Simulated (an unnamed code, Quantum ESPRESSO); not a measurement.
# Mode couplings of NiPt in the L10 ordering in a second program, part 3 of 4

Each step names its level of theory.

So far, highest frequency, solved or plainly interpolated (cm⁻¹): step 4 (phonons and couplings with ph.x: Fermi–Dirac smearing of …) 263. The relaxed cell has a = 2.679, c = 3.578 Å (conventional setting).

The structure was built from a prototype and need not be the compound's stable phase.

## Step 5: Electron–phonon run: Fermi–Dirac smearing of 0.1 eV

A first run on coarse meshes.

This step: DFT PBEsol, scalar-relativistic, plane waves, PAW (unnamed code).

The input, input.yaml:

```yaml
crystal:
  lattice:
    - [2.6792048642, 0.0, 0.0]
    - [0.0, 2.6792048642, 0.0]
    - [0.0, 0.0, 3.5782530468]
  atoms:
    - { symbol: Ni, position: [0.0, 0.0, 0.0], spin: 0.76 }
    - { symbol: Pt, position: [0.5, 0.5, 0.5], spin: 0.35 }
kpoints:
  mp_grid: { grid: [6, 6, 4] }
hamiltonian:
  xc: pbesol
scf:
  occupations: { method: fermi_dirac, width: 0.1 }
output:
  eigenvalues: true
  populations: true
magnetization:
  spin_polarized: true
phonons:
  method: dfpt
  qmesh: [2, 2, 2]
  temperatures: { t_max: 1000, t_step: 50 }
  qpath:
    path:
      - [[0.0, 0.0, 0.0], [0.0, 0.5, 0.0], [0.5, 0.5, 0.0], [0.0, 0.0, 0.0], [0.0, 0.0, 0.5], [0.0, 0.5, 0.5], [0.5, 0.5, 0.5], [0.0, 0.0, 0.5]]
      - [[0.0, 0.5, 0.0], [0.0, 0.5, 0.5]]
      - [[0.5, 0.5, 0.0], [0.5, 0.5, 0.5]]
    npoints: 10
  electrical_resistivity:
    mesh: [12, 12, 8]
    temperatures: [20.0, 50.0, 77.0, 100.0, 150.0, 200.0, 300.0, 400.0, 600.0, 800.0]
  electron_occupations: "off"
```

Launch:

```bash
> dft run input.yaml --threads 4 --pin off --max-ram 8192MiB --backend cpu --events-out ev --progress --plain --runs-dir out
```

Numbers of over 12 decimals in the logs are rounded to 6 here.

What it wrote:

```text
[...]
Crystal: 2 atoms, lattice volume = 25.685 Å³
Basis set: ecut = 420 eV, 511 PW (Γ), exchange–correlation on 36×36×48 points (8 copies of the dense FFT grid, shifted against one another)
Bands: 23, of which v1, the nominal top of the filled ones, is band 18 counted from 1 (17 counted from 0)
Symmetry: 16 space group operations
[...]
k-points: 30 of 144
[...]
Starting moments: Σ|m| = 1.11 μB on 2 of 2 sites
[...]
SCF 1 converged in 14 iterations: F = -18189.045245 eV  dr2 = 1.19e-10
[...]
a single point of the input's cell can leave the moments in the input for a lower state (scf.lower_state_search): this run first made a single point of its cell. This run's own SCFs start from the density of the state that the single point found, with the moments in the input. The single point stayed on the moments in the input.
[...]
Stability of the state it starts from, as read at its close in the collinear treatment: not read negative (Ritz values of 1 − χ₀K, real part plus size of imaginary part, from 0.47 to 0.50, by its mixing steps under the symmetry group of the SCF that read it); its run was given moments
Starting moments: Σ|m| = 1.11 μB on 2 of 2 sites; this step starts from the density that it was given
iter 1 solved again at ethr=8.41e-9 eV; its pass at ethr=3.10e-3 eV (dr2=3.03e-6 eV) is discarded
[...]
SCF iter   9: F=-18189.045245 eV  HF=-18189.045245 eV  |F-HF|=3.64e-12  |Δ(HF+E_count)|=  3.64e-12  Δρ=9.35e-8 (↑9.35e-8 ↓5.99e-8)  dr2=3.54e-12  dr2_m=9.24e-14  M=0.777 μB ∫|m|=0.830 μB  ethr=1.00e-12  ⟨swp⟩=3.2  Hψ=5240  notcnv=0
SCF 2 converged in 9 iterations: F = -18189.045245 eV  dr2 = 3.54e-12
[...]
SCF iter  10: F=-18189.045245 eV  HF=-18189.045245 eV  |F-HF|=7.28e-12  |Δ(HF+E_count)|=    0.00e0  Δρ=3.96e-9 (↑3.45e-9 ↓3.96e-9)  dr2=4.41e-15  dr2_m=2.32e-15  M=0.777 μB ∫|m|=0.830 μB  ethr=1.00e-12  ⟨swp⟩=2.2  Hψ=2721  notcnv=0
SCF 3 converged in 10 iterations: F = -18189.045245 eV  dr2 = 4.41e-15
phonons: the bands overlap, so this run is a metal and interpolates without the dipole-dipole term. If the crystal is really an insulator or semiconductor, its LO-TO splitting is missing
NSCF: frozen V_eff on 30 k-points
WARN: eigensolver did not converge (σ=↑ k=11): 1 band(s) unlocked after 20 sweeps at ethr=1.05e-12 eV (storage-precision floor; scheduled 1.00e-12 eV) (lowest unlocked band 22, counted from 0; max residual 3.48e-6 eV among the unlocked bands, 3.48e-6 eV over every band; other slots of this pass that fall short are told together in one closing line; warning suppressed until the next SCF loop or pass starts)
WARN: eigensolver did not converge in 2 slots of this pass, the one above among them; of largest residual over every band (σ=↓ k=11): 1 band(s) unlocked (lowest unlocked band 22, counted from 0; max residual 9.06e-6 eV among the unlocked bands, 9.06e-6 eV over every band); of lowest unlocked band (σ=↑ k=11): band 22
[...]
DFPT response loops at q = (0, 0, 0) (fractional): preconditioner auto → Kerker (q_TF=auto, 2.886 Å⁻¹) (partly filled bands, converged f_vac=0.000); β = 1.00, the filter's whole step (`scf.mixing.beta` (0.30) is not read by the response loops under this deck's `scf.mixing.preconditioner`; to damp them name `kerker` or `kerker_dos`, under which they read `scf.mixing.beta`, and type it under 1.00, their step now; both keys bind the ground state too); Broyden in place of MSR1
[...]
SCF iter   9: F=-18189.045245 eV  HF=-18189.045245 eV  |F-HF|=0.00e0  |Δ(HF+E_count)|=  3.64e-12  Δρ=9.37e-8 (↑9.37e-8 ↓5.96e-8)  dr2=3.54e-12  dr2_m=9.45e-14  M=0.777 μB ∫|m|=0.830 μB  ethr=1.00e-12  ⟨swp⟩=1.5  Hψ=3051  notcnv=0
SCF 4 converged in 9 iterations: F = -18189.045245 eV  dr2 = 3.54e-12
[...]
SCF converged after 9 iterations
Magnetization: 0.7768 μB (18.3884 up, 17.6116 down)
Absolute magnetization: 0.8304 μB (∫|ρ↑−ρ↓|, with the PAW one-centre terms)
[...]
Per-site moments (μB) at R_I (Å): [(0.565650, 1.074881), (0.232292, 1.074881)]
Free energy (F): -18189.045245 eV
[...]
Internal energy: -18188.938122 eV  (E = F + TS)
E sigma→0 (E₀):  -18188.991683 eV
Entropy (-TS):   -0.107123 eV (-53.562 meV/atom)
Fermi energy:    21.267660 eV
[...]
--- Band table (eV; the first three rows and the last of 60) ---
  k-point 0 ↑: bands = [... 14 lower, 19.6934, 20.2044, 21.1688, 21.3017, 21.3017, 24.0883, 32.1535, 33.2141, ... 1 higher]
  k-point 1 ↑: bands = [... 14 lower, 19.8623, 19.8860, 20.6102, 20.6102, 20.9750, 21.2735, 34.8785, 34.8785, ... 1 higher]
  k-point 2 ↑: bands = [... 14 lower, 19.2003, 19.5354, 19.5354, 19.5702, 20.1309, 20.6817, 37.1859, 37.6130, ... 1 higher]
  k-point 29 ↓: bands = [... 14 lower, 20.0230, 20.3346, 21.2242, 22.3951, 28.7622, 28.7622, 28.7716, 30.1857, ... 1 higher]
--- Phonons (Γ-DFPT): 4 representative perturbations + reference (Σ response iterations 14) ---
  ASR residual: 1.039e-3 → 0.000e0 eV/Å²; symmetrization residual: 1.312e-7 eV/Å²
  ASR residual per site (eV/Å²): 1.04e-3 4.37e-4
  Γ frequencies (cm⁻¹): 0.00 0.00 0.00 189.10 189.10 252.00
--- Phonons (arbitrary-q DFPT): 6 irreducible q on the 2×2×2 mesh ---
  q = [0.0000, 0.0000, 0.0000] (star 1, of the zone-centre solve; hermiticity 2.49e-8, symmetrization 5.13e-13): -0.00 0.00 0.00 189.10 189.10 252.00
  q = [0.0000, 0.0000, -0.5000] (star 1, 4 solved perturbations in 156 linear systems a pass and spin channel, the states on 48 of 144 k-point pairs; hermiticity 8.39e-14, symmetrization 1.57e-13): 83.62 83.62 126.52 163.54 163.54 247.31
  q = [0.0000, -0.5000, 0.0000] (star 2, 6 solved perturbations on 48 of 144 k-point pairs; hermiticity 3.40e-13, symmetrization 1.47e-13): 88.22 117.13 167.11 198.19 207.53 219.79
[...]
sum rule: each row above includes the acoustic sum rule's correction from the zone centre's row sums; it moved no ω² by more than (2.19 cm⁻¹)²
  mesh force constants: q→R imaginary residual 1.68e-17; ASR residual 1.039e-3 → 0.000e0 eV/Å²; symmetrization residual 3.638e-15 eV/Å²
  interpolated dispersion: 93 rows × 6 modes
  density of states and harmonic sums: on the 24×24×18 q-mesh, interpolated from the force constants of a 2×2×2 supercell (no non-analytic term)
  largest difference from the sums on the solved wave vectors: F 7.31e-2 eV, S 1.05e-4 and C_V 3.23e-5 eV/K
  zero-point energy: 0.060722 eV/cell   skipped modes (ω ≤ 0): 3   left out of the sums: 4.82e-5 of the cell's modes: C_V's classical limit lies that fraction below 3 k_B per atom; for a crystal, a wire or a layer, F and S can be off by more, and a phonons.interpolated_qmesh denser along its periods is the remedy for the sampling
--- Electrical resistivity: potentials and phonons of a 2×2×2 supercell ---
  scattering by harmonic phonons alone, with no dipole-dipole term; scattering by other electrons, impurities, surfaces and spin disorder is left out, and so is spin–orbit coupling
  the resistivity is that of a variational response, whose dependence on the energy is improved iteratively
  at the Fermi level of each mesh (of a tensor a third of its trace):
           mesh   spin    states/(eV spin)  plasma energy (eV)         λ      λ_tr    ħω_log (meV)
        12×12×8     up              2.3146              4.8435    0.2299    0.3612          14.526
        12×12×8   down              2.2019              4.6599    0.3842    0.4879          16.888
          6×6×4     up              4.7036              3.2530    0.2805    0.5442          16.355
          6×6×4   down              2.1924              3.9498    0.3751    0.4908          17.221
  resistivity on the deck's mesh, µΩ·cm:
     T (K)       trace/3  mesh converged            xx            yy            zz    lowest order   relaxation time
     20.00     1.2235e-2              no     1.1140e-2     1.1140e-2     1.4425e-2       3.0392e-2         1.3100e-2
     50.00     3.8635e-1              no     3.4908e-1     3.4908e-1     4.6087e-1       6.0316e-1         3.8526e-1
     77.00      1.0911e0              no     9.8421e-1     9.8421e-1      1.3048e0        1.4850e0          1.0806e0
    100.00      1.7956e0              no      1.6147e0      1.6147e0      2.1572e0        2.3037e0          1.7791e0
    150.00      3.3214e0              no      2.9705e0      2.9705e0      4.0234e0        4.0551e0          3.2985e0
    200.00      4.7338e0              no      4.2180e0      4.2180e0      5.7654e0        5.7158e0          4.7081e0
    300.00      7.2782e0              no      6.4508e0      6.4508e0      8.9331e0        8.8425e0          7.2538e0
    400.00      9.5920e0              no      8.4684e0      8.4684e0      1.1839e1        1.1811e1          9.5764e0
    600.00      1.3817e1              no      1.2127e1      1.2127e1      1.7198e1        1.7462e1          1.3837e1
    800.00      1.7720e1              no      1.5493e1      1.5493e1      2.2174e1        2.2859e1          1.7792e1
  mean free path at 20 K (of a tensor a third of its trace): 9215 nm by what each carries, 4114 by the Fermi surface alone
  Hall coefficient in a weak field at 20 K (a third of the trace): -4.385e-11 m³/C (how far it moves between the two finest meshes is not known); by each state's relaxation time: -4.180e-11 m³/C; by a constant relaxation time: (none: it, or that of a finer mesh, parts from a neighbouring mesh's by over half of the finer one's)
[...]
the resistivity times a path that all electrons share, by the Fermi surface of the deck's mesh alone (a third of the trace): 5.017e-16 Ω·m²
  not converged in the mesh (λ; λ_tr; the resistivity at 20 K by 73.78 %; the resistivity at 50 K by 91.84 %; the resistivity at 77 K by 102.11 %; the resistivity at 100 K by 107.40 %; the resistivity at 150 K by 110.06 %; the resistivity at 200 K by 109.08 %; the resistivity at 300 K by 102.81 %; the resistivity at 400 K by 97.95 %; the resistivity at 600 K by 93.82 %; the resistivity at 800 K by 92.60 %): between n [...]
  vibrations of 8 cells: unjudged by the run; compare a larger repeat
  the changes of the potential over all sites missed a rigid shift's by 0.00 % (the site terms' by 0.20 %)
  between the force constants' wavevectors the phonons are obtained by Fourier interpolation alone: phonons.electron_occupations is off
--- Löwdin populations: 2 sites ---
  site symbol       q [e]    m [muB]
     0     Ni     17.6328     0.5451
     1     Pt     17.9780     0.2525
  spilling = 0.010809 (of n_electrons = 36.000000)
```

Wall time 2.8 min (4 threads of Arm Neoverse V2, shared host); peak memory 1.3 GiB.

Numbers from this step:

| Quantity | Value |
| --- | --- |
| magnetization | 0.7768 μB |
| absolute magnetization | 0.8304 μB |
| site moments | 0.5656, 0.2323 μB |
| zero point energy | 0.06072 eV/cell |
| share of imaginary modes in the plain interpolation between solved wavevectors | 0 |
| highest frequency, solved or plainly interpolated | 261.6 cm⁻¹ |
| Debye temperature (second moment) | 321 K |
| resistivity at 300 K | 7.278 μΩ cm, mean of the axes |
| resistivity times mean free path | 4.67, 4.67, 5.711 × 10⁻¹⁶ Ω m² (xx, yy, zz) |
| coupling λ by branch | 0.0982, 0.0504, 0.0442, 0.0514, 0.0404, 0.0205 (branches by rank of frequency) |
| coupling constant λ, spin up | 0.2299 |
| coupling constant λ, spin down | 0.3842 |
| log mean phonon energy ħω_log, spin up | 14.53 meV |
| log mean phonon energy ħω_log, spin down | 16.89 meV |
| density of states at the Fermi level, spin up | 2.315 states/eV a spin and cell |
| density of states at the Fermi level, spin down | 2.202 states/eV a spin and cell |

Solved on the 2×2×2 mesh alone; all other wavevectors are interpolated. The phonon branches at the labelled points (cm⁻¹):

```tsv
point	branch 1	branch 2	branch 3	branch 4	branch 5	branch 6
Γ	0	0	0	189	189	252
halfway	58	76	132	180	204	239
X	88	117	167	198	208	220
halfway	115	134	162	217	217	224
M	113	157	157	228	233	233
halfway	96	114	152	188	212	232
Γ	0	0	0	189	189	252
halfway	54	54	88	178	178	250
Z	84	84	126	164	164	247
halfway	87	91	127	165	207	250
R	64	98	145	166	233	262
halfway	84	150	161	178	215	246
A	110	189	189	189	189	219
halfway	80	125	151	182	204	245
Z	84	84	126	164	164	247
jump to X	88	117	167	198	208	220
halfway	91	93	165	166	222	248
R	64	98	145	166	233	262
jump to M	113	157	157	228	233	233
halfway	112	165	165	219	219	224
A	110	189	189	189	189	219
```

The phonon branches as a text plot (rows in cm⁻¹):

```
    256 |*                   ***      ******              ***
    245 | **               **   ******      *     ****** *
    234 |   *       **** **             **      **         ***
    223 |    ************              *  ** ***        ***  ****
    213 |   *******      *           **     *           *      *
    202 |  *   **       * **                    *****
    191 |**   *          ******     *        ******  *  *       *
    180 |  **                  **           ** *** **           *
    169 |    ****                * **********   * *  ** ***** **
    158 |        ********         *        **    *     *  *  *
    147 |   *      *   * *             ****        *       **
    136 |         *                   *    *      * *
    125 |        *      * *       ** *    *        *   *
    114 |     ********** *       *                  *** *    ****
    104 |  * *  *       *  *        *    *   ****    *   *
     93 |   *  *         **     *    ****   *    *   ** *****
     82 |     *           *       *****    *      *** **  *
     71 |   **             **    *     *  *                *
     60 | **               *   *        **                  *
     49 |  *                *   *
     38 |                    * *
     27 |**                  *
     16 |*                    *
      5 |
         Γ     X     M        Γ   Z     R      A      Z|X  R|M  A
```

One curve a spin channel. Eliashberg function α²F against phonon energy:

```tsv
phonon energy (meV)	α²F up	α²F tr up	α²F down	α²F tr down
1	0	0	0	0
2	4.8e-4	1.0e-4	3.9e-5	3.9e-5
3	0.00254	6.0e-4	3.3e-4	3.3e-4
4	0.00497	0.00224	0.00174	0.00141
5	0.00497	0.00424	0.00362	0.00324
6	0.00698	0.00751	0.00628	0.00631
7	0.0128	0.0150	0.0120	0.0139
8	0.0176	0.0253	0.0219	0.0264
9	0.0449	0.0851	0.0800	0.0952
10	0.175	0.228	0.188	0.217
11	0.125	0.179	0.139	0.184
12	0.104	0.177	0.139	0.183
13	0.0807	0.171	0.124	0.181
14	0.0627	0.177	0.123	0.163
15	0.0296	0.0688	0.0562	0.0795
16	0.0270	0.0591	0.0519	0.0776
17	0.0296	0.0650	0.0621	0.0912
18	0.0366	0.0856	0.0822	0.115
19	0.0627	0.110	0.110	0.155
20	0.160	0.172	0.281	0.379
21	0.0844	0.141	0.182	0.218
22	0.0872	0.162	0.222	0.261
23	0.143	0.198	0.324	0.354
24	0.0909	0.155	0.209	0.245
25	0.0754	0.128	0.226	0.266
26	0.266	0.163	0.297	0.377
27	0.0465	0.0942	0.158	0.190
28	0.0269	0.0639	0.121	0.160
29	0.0305	0.0788	0.126	0.191
30	0.0470	0.106	0.128	0.177
31	0.0375	0.0827	0.102	0.128
32	0.00227	0.00888	0.0120	0.0148
```

Resistivity, by row:

```tsv
T (K)	ρ_xx (μΩ cm)	ρ_yy	ρ_zz	ρ by Ziman's lowest order, mean	ρ by relaxation times, mean	within 2 % of the coarser mesh
20	0.01114	0.01114	0.01443	0.03039	0.0131	no
50	0.3491	0.3491	0.4609	0.6032	0.3853	no
77	0.9842	0.9842	1.305	1.485	1.081	no
100	1.615	1.615	2.157	2.304	1.779	no
150	2.97	2.97	4.023	4.055	3.298	no
200	4.218	4.218	5.765	5.716	4.708	no
300	6.451	6.451	8.933	8.843	7.254	no
400	8.468	8.468	11.84	11.81	9.576	no
600	12.13	12.13	17.2	17.46	13.84	no
800	15.49	15.49	22.17	22.86	17.79	no
```

Some points of the scattering mesh along the symmetry lines, up to three branches each (those of largest λ), at most 39 rows; the frequencies are those of the scattering step, which can differ from the solved and plainly interpolated ones; single rows converge slowly. Mode couplings:

```tsv
q1	q2	q3	branch	ħω (meV)	λ_q	half width (meV)
0	0.5	0	1	10.94	0.0879	0.0746
0	0.5	0	4	24.57	0.275	1.18
0	0.5	0	5	25.73	1.36	6.39
0.4167	0.5	0	1	14.06	0.0557	0.0781
0.4167	0.5	0	2	19.24	0.1	0.263
0.4167	0.5	0	3	19.59	0.0991	0.27
0.0833	0.0833	0	2	5.31	0.0758	0.0152
0.0833	0.0833	0	3	7.3	0.411	0.156
0.0833	0.0833	0	4	23.33	0.0574	0.222
0	0	0.5	3	15.69	0.114	0.199
0	0	0.5	4	20.28	0.0512	0.149
0	0	0.5	5	20.28	0.0512	0.149
0	0.5	0.5	1	7.88	0.133	0.0587
0	0.5	0.5	2	12.1	0.0355	0.0369
0	0.5	0.5	4	20.57	0.0226	0.0679
0.4167	0.5	0.5	1	13.14	0.102	0.125
0.4167	0.5	0.5	4	23.26	0.0716	0.275
0.4167	0.5	0.5	5	23.98	0.0608	0.248
0.0833	0.0833	0.5	1	11.08	0.0375	0.0326
0.0833	0.0833	0.5	3	13.77	0.0911	0.122
0.0833	0.0833	0.5	4	20.68	0.0652	0.198
0	0.5	0.375	1	8.92	0.107	0.0602
0	0.5	0.375	2	11.94	0.0436	0.0441
0	0.5	0.375	4	20.59	0.0285	0.0857
0.5	0.5	0.5	1	13.7	0.145	0.193
0.5	0.5	0.5	2	23.44	0.0724	0.282
0.5	0.5	0.5	3	23.44	0.0724	0.282
```

(Continued in part 4 of 4.)

[Logs are printed without paths, hosts, clocks, repeated set-up lines and the standing remarks that a program may print on its own settings, such as how far it seeks lower states.]

[Hosts, paths, dates, database ids (printed as entryN), source tags and the programs' standing remarks are cut or masked in the printed files.]

[This study's Quantum ESPRESSO runs used version 7.5.]
